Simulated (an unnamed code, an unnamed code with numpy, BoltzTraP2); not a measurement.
# GePbSe2 (invented, alpha-NaFeO2 type): band edges, effective masses and transport, part 3 of 3

How do electrons and holes move in GePbSe2 (invented, alpha-NaFeO2 type)? Find the band edges, their curvature and the transport coefficients against doping.

unnamed code; DFT PBE, scalar-relativistic, plane waves, PAW.

So far, gap on the ground-state mesh (eV): step 2 (a first look on a coarse mesh) 0.0509; step 3 (rough relaxation) 0.191; step 4 (relaxing the structure) 0.184; step 5 (tight relaxation) 0.185; step 9 (curvature at the band edges) 0.185.

## 10. Boltzmann transport at constant relaxation time

The bands are interpolated by star functions and summed on a fine mesh. With rigid bands and one relaxation time τ, the Seebeck coefficient is free of τ and the conductivities scale with it.

This step: DFT PBE, scalar-relativistic, plane waves, PAW (unnamed code with numpy post-processing).

This step gave:

- hole density-of-states mass at 300 K: 0.262 m_e, all valleys
- electron density-of-states mass at 300 K: 0.261 m_e, all valleys; rough where light
- gap used: 0.1847 eV

Rigid bands, constant relaxation time; rows that the mesh does not resolve are left out; y agrees with x. Transport, by row, the first 40 of 48 rows:

| T (K) | doping (cm^-3, + holes) | mu - E_VBM (eV) | S x (uV/K) | S z (uV/K) | sigma/tau x (1/(Ω m s)) | sigma/tau z (1/(Ω m s)) | kappa_e/tau x (W/(m K s)) | kappa_e/tau z (W/(m K s)) | S² sigma/tau x (W/(m K² s)) | S² sigma/tau z (W/(m K² s)) | R_H, B along z (cm³/C) | Lorenz number (1e-8 V²/K²) | conductivity mass (m_e) | minority/majority carriers | mean S with tau ~ 1/DOS (uV/K) |
| --- | --- | --- | --- | --- | --- | --- | --- | --- | --- | --- | --- | --- | --- | --- | --- |
| 300 | -1.00e21 | 0.7228 | -29.9 | -30.9 | 9.15e19 | 1.08e20 | 6.72e14 | 7.93e14 | 8.17e10 | 1.03e11 | -0.00314 | 2.45 | 0.291 | 2.40e-15 | -4.2 |
| 300 | -3.00e20 | 0.5175 | -44.4 | -45.9 | 3.31e19 | 3.81e19 | 2.43e14 | 2.79e14 | 6.51e10 | 8.02e10 | -0.0153 | 2.45 | 0.243 | 2.30e-11 | -10 |
| 300 | -1.00e20 | 0.39 | -61.1 | -65.3 | 1.36e19 | 1.48e19 | 9.85e13 | 1.08e14 | 5.09e10 | 6.33e10 | -0.0537 | 2.42 | 0.201 | 9.50e-9 | -13.8 |
| 300 | -3.00e19 | 0.294 | -96.9 | -101.2 | 5.04e18 | 5.23e18 | 3.49e13 | 3.67e13 | 4.73e10 | 5.36e10 | -0.195 | 2.32 | 0.166 | 1.30e-6 | -36.8 |
| 300 | -1.00e19 | 0.2345 | -150.8 | -156.1 | 1.91e18 | 1.91e18 | 1.24e13 | 1.27e13 | 4.34e10 | 4.66e10 | -0.605 | 2.18 | 0.148 | 3.90e-5 | -88.5 |
| 300 | -3.00e18 | 0.1889 | -233.9 | -238.9 | 6.11e17 | 6.01e17 | 3.87e12 | 3.97e12 | 3.34e10 | 3.43e10 | -2.04 | 2.14 | 0.139 | 7.50e-4 | -170.4 |
| 300 | -1.00e18 | 0.156 | -313.2 | -317.2 | 2.11e17 | 2.07e17 | 1.86e12 | 1.93e12 | 2.07e10 | 2.08e10 | -5.94 | 3 | 0.135 | 0.008 | -249.7 |
| 300 | -1.00e17 | 0.1057 | -183.3 | -167.6 | 4.55e16 | 4.56e16 | 3.34e12 | 3.49e12 | 1.53e9 | 1.28e9 | -11.5 | 24.8 | - | 0.36 | -159.7 |
| 300 | 1.00e17 | 0.079 | 225.8 | 239.8 | 4.74e16 | 4.96e16 | 3.23e12 | 3.25e12 | 2.41e9 | 2.85e9 | 16.1 | 22.5 | - | 0.36 | 183 |
| 300 | 1.00e18 | 0.0289 | 322.3 | 319.9 | 2.30e17 | 2.45e17 | 1.90e12 | 1.99e12 | 2.38e10 | 2.50e10 | 6.14 | 2.75 | 0.121 | 0.008 | 252.1 |
| 300 | 3.00e18 | -0.0035 | 241.1 | 238.8 | 6.65e17 | 7.06e17 | 4.10e12 | 4.39e12 | 3.87e10 | 4.03e10 | 2.1 | 2.06 | 0.125 | 7.70e-4 | 172.6 |
| 300 | 1.00e19 | -0.0476 | 155.6 | 154.7 | 2.08e18 | 2.18e18 | 1.31e13 | 1.40e13 | 5.03e10 | 5.22e10 | 0.63 | 2.11 | 0.133 | 4.20e-5 | 91 |
| 300 | 3.00e19 | -0.1047 | 98.2 | 98.9 | 5.41e18 | 5.66e18 | 3.79e13 | 4.04e13 | 5.22e10 | 5.55e10 | 0.207 | 2.35 | 0.154 | 1.50e-6 | 35.2 |
| 300 | 1.00e20 | -0.1942 | 71.2 | 74.4 | 1.40e19 | 1.49e19 | 1.16e14 | 1.26e14 | 7.09e10 | 8.24e10 | 0.0574 | 2.79 | 0.197 | 1.40e-8 | 0 |
| 300 | 3.00e20 | -0.2874 | 85.2 | 88.3 | 3.44e19 | 3.83e19 | 2.98e14 | 3.28e14 | 2.50e11 | 2.99e11 | 0.0169 | 2.87 | 0.237 | 1.30e-10 | -20.4 |
| 300 | 1.00e21 | -0.3886 | 61.8 | 60.6 | 1.03e20 | 1.16e20 | 6.85e14 | 7.68e14 | 3.94e11 | 4.26e11 | 0.00432 | 2.21 | 0.263 | 7.90e-13 | 21.4 |
| 600 | -1.00e21 | 0.7106 | -61.5 | -62.5 | 9.04e19 | 1.07e20 | 1.36e15 | 1.59e15 | 3.42e11 | 4.17e11 | -0.00299 | 2.5 | 0.294 | 1.50e-8 | -9.2 |
| 600 | -3.00e20 | 0.5016 | -87.3 | -90.2 | 3.25e19 | 3.74e19 | 4.81e14 | 5.50e14 | 2.48e11 | 3.05e11 | -0.0151 | 2.46 | 0.248 | 2.80e-6 | -21.1 |
| 600 | -1.00e20 | 0.3671 | -121.8 | -127.9 | 1.29e19 | 1.42e19 | 1.88e14 | 2.09e14 | 1.92e11 | 2.33e11 | -0.0532 | 2.43 | 0.211 | 1.10e-4 | -40.3 |
| 600 | -3.00e19 | 0.2603 | -178.7 | -186 | 4.53e18 | 4.81e18 | 6.95e13 | 7.59e13 | 1.45e11 | 1.67e11 | -0.19 | 2.58 | 0.183 | 0.003 | -90.6 |
| 600 | -1.00e19 | 0.1875 | -224 | -230.9 | 1.74e18 | 1.81e18 | 4.76e13 | 5.17e13 | 8.72e10 | 9.66e10 | -0.511 | 4.63 | - | 0.035 | -140.8 |
| 600 | -3.00e18 | 0.1323 | -158.1 | -160.2 | 8.56e17 | 8.91e17 | 6.61e13 | 7.17e13 | 2.14e10 | 2.29e10 | -0.646 | 13.1 | - | 0.26 | -115.1 |
| 600 | -1.00e18 | 0.1087 | -53.1 | -51.6 | 7.27e17 | 7.59e17 | 7.55e13 | 8.16e13 | 2.05e9 | 2.02e9 | -0.254 | 17.5 | - | 0.62 | -52.4 |
| 600 | -1.00e17 | 0.0972 | 11.2 | 14.1 | 7.11e17 | 7.44e17 | 7.73e13 | 8.32e13 | 88700000 | 1.48e8 | 0.0459 | 18.3 | - | 0.95 | -12.1 |
| 600 | 1.00e17 | 0.0947 | 25.9 | 29.1 | 7.11e17 | 7.45e17 | 7.73e13 | 8.33e13 | 4.76e8 | 6.30e8 | 0.115 | 18.3 | - | 0.95 | -2.7 |
| 600 | 1.00e18 | 0.0832 | 89.5 | 93.5 | 7.32e17 | 7.69e17 | 7.61e13 | 8.17e13 | 5.86e9 | 6.73e9 | 0.406 | 17.4 | - | 0.62 | 38.4 |
| 600 | 3.00e18 | 0.0599 | 191.2 | 195.5 | 8.71e17 | 9.20e17 | 6.80e13 | 7.29e13 | 3.18e10 | 3.52e10 | 0.753 | 13.1 | - | 0.26 | 105.9 |
| 600 | 1.00e19 | 0.0064 | 253.5 | 257 | 1.78e18 | 1.88e18 | 5.52e13 | 5.98e13 | 1.14e11 | 1.25e11 | 0.55 | 5.22 | - | 0.037 | 141.3 |
| 600 | 3.00e19 | -0.0619 | 211.9 | 216.1 | 4.61e18 | 4.91e18 | 9.20e13 | 1.01e14 | 2.07e11 | 2.29e11 | 0.205 | 3.36 | 0.18 | 0.0034 | 91 |
| 600 | 1.00e20 | -0.154 | 169.4 | 174.4 | 1.30e19 | 1.40e19 | 2.49e14 | 2.72e14 | 3.73e11 | 4.27e11 | 0.0574 | 3.21 | 0.211 | 1.70e-4 | 30.1 |
| 600 | 3.00e20 | -0.2504 | 148.8 | 151.8 | 3.32e19 | 3.68e19 | 5.43e14 | 5.96e14 | 7.35e11 | 8.48e11 | 0.0166 | 2.72 | 0.246 | 9.00e-6 | -1.9 |
| 600 | 1.00e21 | -0.3703 | 103.8 | 104 | 9.54e19 | 1.07e20 | 1.18e15 | 1.33e15 | 1.03e12 | 1.16e12 | 0.00404 | 2.06 | 0.284 | 2.70e-7 | 14.1 |
| 900 | -1.00e21 | 0.6898 | -93.8 | -94.2 | 8.90e19 | 1.05e20 | 2.06e15 | 2.38e15 | 7.83e11 | 9.29e11 | -0.00276 | 2.55 | 0.299 | 5.80e-6 | -16.3 |
| 900 | -3.00e20 | 0.4747 | -129.4 | -133 | 3.15e19 | 3.63e19 | 7.27e14 | 8.29e14 | 5.28e11 | 6.42e11 | -0.0145 | 2.55 | 0.255 | 3.10e-4 | -37.1 |
| 900 | -1.00e20 | 0.3298 | -173.3 | -179.8 | 1.22e19 | 1.36e19 | 3.21e14 | 3.59e14 | 3.66e11 | 4.40e11 | -0.0501 | 2.93 | 0.224 | 0.0059 | -70.1 |
| 900 | -3.00e19 | 0.2127 | -190.7 | -198.2 | 4.67e18 | 5.10e18 | 2.75e14 | 3.07e14 | 1.70e11 | 2.00e11 | -0.133 | 6.6 | - | 0.082 | -103.7 |
| 900 | -1.00e19 | 0.1486 | -103 | -107.7 | 2.98e18 | 3.22e18 | 3.62e14 | 4.05e14 | 3.15e10 | 3.74e10 | -0.123 | 13.7 | - | 0.38 | -80.4 |
| 900 | -3.00e18 | 0.1207 | -20.2 | -22.5 | 2.70e18 | 2.92e18 | 3.94e14 | 4.41e14 | 1.11e9 | 1.49e9 | -0.0541 | 16.4 | - | 0.74 | -47.8 |
| 900 | -1.00e18 | 0.1125 | 7.7 | 6.2 | 2.67e18 | 2.89e18 | 3.99e14 | 4.46e14 | 1.58e8 | 1.10e8 | -0.0273 | 16.8 | - | 0.9 | -35.8 |
| 900 | -1.00e17 | 0.1088 | 20.5 | 19.4 | 2.67e18 | 2.88e18 | 4.00e14 | 4.48e14 | 1.12e9 | 1.08e9 | -0.0148 | 16.9 | - | 0.99 | -30.2 |

Mean of the diagonal. The Seebeck coefficient by p-type doping:

| p-type doping (cm^-3) | 300 K (μV/K) | 600 K (μV/K) | 900 K (μV/K) |
| --- | --- | --- | --- |
| 1.0e17 | 230 | 26.9 | 23 |
| 1.0e18 | 322 | 90.8 | 36 |
| 3.0e18 | 240 | 193 | 64.4 |
| 1.0e19 | 155 | 255 | 151 |
| 3.0e19 | 98.5 | 213 | 252 |
| 1.0e20 | 72.2 | 171 | 246 |
| 3.0e20 | 86.2 | 150 | 200 |
| 1.0e21 | 61.4 | 104 | 139 |

The density of states by energy, zero at the valence-band maximum; read off at these points:

| energy (eV) | density of states (states/eV/cell) |
| --- | --- |
| -1.50 | 2.80 |
| -1.40 | 2.02 |
| -1.30 | 1.76 |
| -1.20 | 1.93 |
| -1.10 | 2.12 |
| -1.00 | 2.53 |
| -0.90 | 3.18 |
| -0.82 | 3.84 |
| -0.80 | 3.60 |
| -0.70 | 3.23 |
| -0.60 | 1.92 |
| -0.50 | 1.63 |
| -0.40 | 1.16 |
| -0.30 | 0.373 |
| -0.20 | 0.109 |
| -0.10 | 0.039 |
| 0.00 | 0.003 |
| 0.10 | 0 |
| 0.20 | 0.011 |
| 0.30 | 0.0550 |
| 0.40 | 0.113 |
| 0.50 | 0.207 |
| 0.60 | 0.324 |
| 0.70 | 0.465 |
| 0.80 | 0.675 |
| 0.90 | 0.969 |
| 1.00 | 1.42 |
| 1.10 | 1.74 |
| 1.20 | 2.10 |
| 1.30 | 2.59 |
| 1.40 | 2.60 |
| 1.50 | 3.02 |
| 1.56 | 3.26 |
| 1.60 | 3.15 |

The hot, lightly doped rows show conduction by both carriers. Its onset is set by the gap, which a semilocal level does not get right.

Settings: bands on 18×18×18 points, 3243 star functions (5 a point), sums on 120×120×120; no shift of the gap.

The thermal density-of-states mass of electrons, 0.26 mₑ, differs from 0.21 mₑ from the curvature and the valley count: higher valleys or non-parabolic bands add states within kT.

## 11. The same bands in BoltzTraP2

A public code on the same bands checks the own sums.

This step: DFT PBE, scalar-relativistic, plane waves, PAW; rigid bands, constant relaxation time (BoltzTraP2 26.3.1).

On the command line:

```
btp2 -vv -n 2 interpolate -m 5 -e -0.1 -E 0.1 boltztrap.boltztrap
btp2 -vv -n 2 integrate interpolation.bt2 250:800:250
```

Numbers of over 12 decimals in the logs are rounded to 6 here.

Output:

```text
[... loader messages cut ...]
INFO    │ successfully loaded a VASP calculation
INFO    │ Fermi energy: 0.324832
INFO    │ Number of independent second-order linear response tensors: 2
INFO    │ Nvalence (before BANDANA) = 60.0
INFO    │ BANDANA output
INFO    │ 24 0.127236 0.254701 True
INFO    │ 25 0.157665 0.254701 True
INFO    │ 26 0.169915 0.259685 True
INFO    │ 27 0.198769 0.269710 True
INFO    │ 28 0.228374 0.294554 True
INFO    │ 29 0.239199 0.321439 True
INFO    │ 30 0.328225 0.424408 True
INFO    │ 31 0.368722 0.436262 True
INFO    │ 32 0.371959 0.456482 True
INFO    │ 33 0.416245 0.485223 True
INFO    │ Nvalence (after BANDANA chops off low and high lying bands) = 12.0
INFO    │ there are 580 irreducible k points in the input
INFO    │ 2900 irreducible k points have been requested
INFO    │ 12 unique rotations
INFO    │ 34800 total k points in the sphere
INFO    │ 3053 irreducible k points have been generated
INFO    │ the interpolation took 1.27 s
INFO    │ about to save the results to <dir>
INFO    │ saving the results took 0.212 s
INFO    │ successfully loaded a BT2 calculation
INFO    │ Fermi energy: 0.324832
INFO    │ sucessfully loaded interpolation.bt2
INFO    │ rebuilding the bands took 2.01 s
INFO    │ computing the DOS took 0.958 s
INFO    │ smoothing the DOS took 0.000579 s
INFO    │ Temperatures: [250. 500. 750.]
INFO    │ Fermi level from DFT: 0.324832
INFO    │ Refined Fermi level: 0.325026
INFO    │ Intrinsic chemical potential for each T: [0.3250261  0.32491263 0.32515445]
INFO    │ Chemical potentials: [0.14926015 0.14965558 0.150051   0.15044642 0.15084185 0.15123727
INFO    │  ...
INFO    │ computing the FD moments took 0.298 s
INFO    │ trace output file: interpolation.trace
INFO    │ conductivity/seebeck output file: interpolation.condtens
INFO    │ Hall coefficient output file: interpolation.halltens
INFO    │ JSON output file: interpolation.btj
```

It took 8.9 s on 2 threads of Intel Xeon Platinum 8488C (Sapphire Rapids), shared host; peak memory 1.3 GiB; 12 s of CPU time.

Resolved: 1.6 or more steps of the interpolation mesh to the thermal or Fermi wavevector, and some 400 points in the thermal shell; interpolated between the rows of .condtens and .halltens to the stated doping; y agrees with x. Transport, by row:

| T (K) | doping (cm^-3, + holes) | mu - E_VBM (eV) | S x (uV/K) | S z (uV/K) | sigma/tau x (1/(Ω m s)) | sigma/tau z (1/(Ω m s)) | kappa_e/tau x (W/(m K s)) | kappa_e/tau z (W/(m K s)) | R_H xyz, B along z (cm³/C) | resolved by the mesh |
| --- | --- | --- | --- | --- | --- | --- | --- | --- | --- | --- |
| 250 | -1.00e21 | 0.7237 | -22.1 | -24.8 | 9.12e19 | 1.08e20 | 5.67e14 | 6.63e14 | -0.00311 | yes |
| 250 | -3.00e20 | 0.5189 | -35.7 | -40.7 | 3.26e19 | 3.82e19 | 2.10e14 | 2.31e14 | -0.015 | no |
| 250 | -1.00e20 | 0.3919 | -46.3 | -54.6 | 1.39e19 | 1.51e19 | 8.26e13 | 8.83e13 | -0.0531 | no |
| 250 | -3.00e19 | 0.2978 | -84.5 | -85.7 | 5.00e18 | 5.36e18 | 3.07e13 | 3.12e13 | -0.199 | no |
| 250 | -1.00e19 | 0.2398 | -127.3 | -135.1 | 1.96e18 | 1.94e18 | 1.05e13 | 1.09e13 | -0.603 | no |
| 250 | -1.00e18 | 0.1691 | -290.6 | -300 | 2.24e17 | 2.13e17 | 1.17e12 | 1.13e12 | -5.93 | no |
| 250 | 1.00e18 | 0.0177 | 304 | 299.9 | 2.25e17 | 2.41e17 | 1.21e12 | 1.29e12 | 6.6 | no |
| 250 | 1.00e19 | -0.053 | 128.7 | 134.2 | 2.16e18 | 2.26e18 | 1.12e13 | 1.14e13 | 0.624 | no |
| 250 | 3.00e19 | -0.1088 | 90 | 79.8 | 5.45e18 | 5.69e18 | 3.14e13 | 3.46e13 | 0.208 | no |
| 250 | 1.00e20 | -0.1983 | 61.6 | 56 | 1.38e19 | 1.51e19 | 9.55e13 | 9.95e13 | 0.0571 | no |
| 250 | 3.00e20 | -0.292 | 74.4 | 75 | 3.36e19 | 3.85e19 | 2.51e14 | 2.70e14 | 0.0168 | no |
| 250 | 1.00e21 | -0.3903 | 50.8 | 50.7 | 1.03e20 | 1.17e20 | 6.00e14 | 6.59e14 | 0.00438 | no |
| 500 | -1.00e21 | 0.7154 | -50.5 | -51.9 | 9.09e19 | 1.07e20 | 1.13e15 | 1.32e15 | -0.00305 | yes |
| 500 | -3.00e20 | 0.508 | -73.2 | -76.1 | 3.28e19 | 3.76e19 | 4.03e14 | 4.59e14 | -0.0152 | yes |
| 500 | -1.00e20 | 0.3762 | -101.5 | -107.2 | 1.32e19 | 1.45e19 | 1.59e14 | 1.76e14 | -0.0533 | no |
| 500 | -3.00e19 | 0.2741 | -155.7 | -161.1 | 4.69e18 | 4.97e18 | 5.48e13 | 5.92e13 | -0.193 | no |
| 500 | -1.00e19 | 0.2058 | -217.3 | -224.2 | 1.74e18 | 1.80e18 | 2.47e13 | 2.62e13 | -0.58 | no |
| 500 | -1.00e18 | 0.1163 | -131 | -130.1 | 4.12e17 | 4.23e17 | 3.33e13 | 3.55e13 | -1.04 | no |
| 500 | 1.00e18 | 0.0727 | 159.8 | 164.8 | 4.20e17 | 4.38e17 | 3.32e13 | 3.50e13 | 1.4 | no |
| 500 | 1.00e19 | -0.0154 | 233.2 | 234.8 | 1.82e18 | 1.92e18 | 2.90e13 | 3.13e13 | 0.62 | no |
| 500 | 3.00e19 | -0.0804 | 174 | 176.4 | 4.88e18 | 5.14e18 | 7.02e13 | 7.70e13 | 0.208 | no |
| 500 | 1.00e20 | -0.1706 | 137.1 | 142.6 | 1.34e19 | 1.44e19 | 2.13e14 | 2.31e14 | 0.0576 | no |
| 500 | 3.00e20 | -0.2643 | 129.4 | 132.8 | 3.38e19 | 3.75e19 | 4.78e14 | 5.20e14 | 0.0168 | yes |
| 500 | 1.00e21 | -0.3778 | 90.8 | 90.7 | 9.81e19 | 1.10e20 | 1.03e15 | 1.15e15 | 0.00414 | yes |
| 750 | -1.00e21 | 0.7011 | -77.6 | -78.5 | 8.98e19 | 1.06e20 | 1.71e15 | 1.99e15 | -0.00288 | yes |
| 750 | -3.00e20 | 0.4894 | -108.5 | -112 | 3.21e19 | 3.68e19 | 6.00e14 | 6.85e14 | -0.0148 | yes |
| 750 | -1.00e20 | 0.3499 | -149.8 | -155.9 | 1.25e19 | 1.39e19 | 2.38e14 | 2.67e14 | -0.0522 | yes |
| 750 | -3.00e19 | 0.2368 | -201.2 | -208.4 | 4.42e18 | 4.77e18 | 1.23e14 | 1.36e14 | -0.173 | yes |
| 750 | -1.00e19 | 0.1632 | -176.7 | -182.6 | 2.07e18 | 2.21e18 | 1.49e14 | 1.64e14 | -0.295 | no |
| 750 | -1.00e18 | 0.1103 | -18.8 | -19.9 | 1.51e18 | 1.60e18 | 1.90e14 | 2.09e14 | -0.0516 | no |
| 750 | 1.00e18 | 0.0943 | 49.3 | 49.8 | 1.50e18 | 1.60e18 | 1.93e14 | 2.12e14 | 0.0624 | no |
| 750 | 1.00e19 | 0.0406 | 220.9 | 225 | 2.05e18 | 2.19e18 | 1.63e14 | 1.79e14 | 0.308 | no |
| 750 | 3.00e19 | -0.0279 | 253.5 | 258.7 | 4.33e18 | 4.64e18 | 1.52e14 | 1.67e14 | 0.185 | yes |
| 750 | 1.00e20 | -0.1248 | 212.2 | 217.7 | 1.23e19 | 1.33e19 | 2.93e14 | 3.21e14 | 0.0563 | yes |
| 750 | 3.00e20 | -0.2268 | 175 | 178.5 | 3.19e19 | 3.54e19 | 6.20e14 | 6.82e14 | 0.0164 | yes |
| 750 | 1.00e21 | -0.3565 | 121.4 | 122.7 | 9.13e19 | 1.02e20 | 1.38e15 | 1.57e15 | 0.00388 | yes |

## 12. Summary of results

```
gap                                                      : 0.185 eV, direct
valence-band maximum                                     : F
conduction-band minimum                                  : F
electron masses (mₑ)                                     : 0.0646, 0.123, 0.126
electron valleys                                         : 3
hole masses (mₑ)                                         : 0.0616, 0.1, 0.102
hole valleys                                             : 3
Seebeck coefficient at 300 K, n-type 1e19 cm⁻³ (x, y, z) : -151, -151, -156 µV/K
Seebeck coefficient at 300 K, p-type 1e19 cm⁻³ (x, y, z) : 156, 156, 155 µV/K
```

In words: GePbSe2 (invented, alpha-NaFeO2 type) has a direct gap of 0.18 eV at this level, from F to F, with conductivity masses of 0.095 mₑ (from the curvature) for electrons and 0.083 mₑ for holes. The conduction valley is anisotropic: its heaviest mass is 2.0 times its lightest. It turns non-parabolic quickly (3.4 per eV), so the mass rises with filling. A second conduction valley lies only 0.090 eV higher and fills at high doping or temperature. At 1e20 cm⁻³ and 300 K the power factor over τ is larger for holes, by a factor of 1.4; equal relaxation times are assumed, which favours heavy bands. At low doping and high temperature, carriers excited across this gap cut the Seebeck coefficient and raise the Lorenz number. Semilocal functionals usually give gaps that are too small, and light masses that are too light along with them. Spin–orbit coupling is left out, which can shift and split bands of the heavier elements. The structure was built on a prototype and is not known to exist; its stability against other structures was not tested.

[Launcher and loader lines and one remark on files are left out of these logs.]

[Logs are printed without paths, hosts, clocks, repeated set-up lines and the standing remarks that a program may print on its own settings, such as how far it seeks lower states.]

[Hosts, paths, dates, database ids (printed as entryN), source tags and the programs' standing remarks are cut or masked in the printed files.]
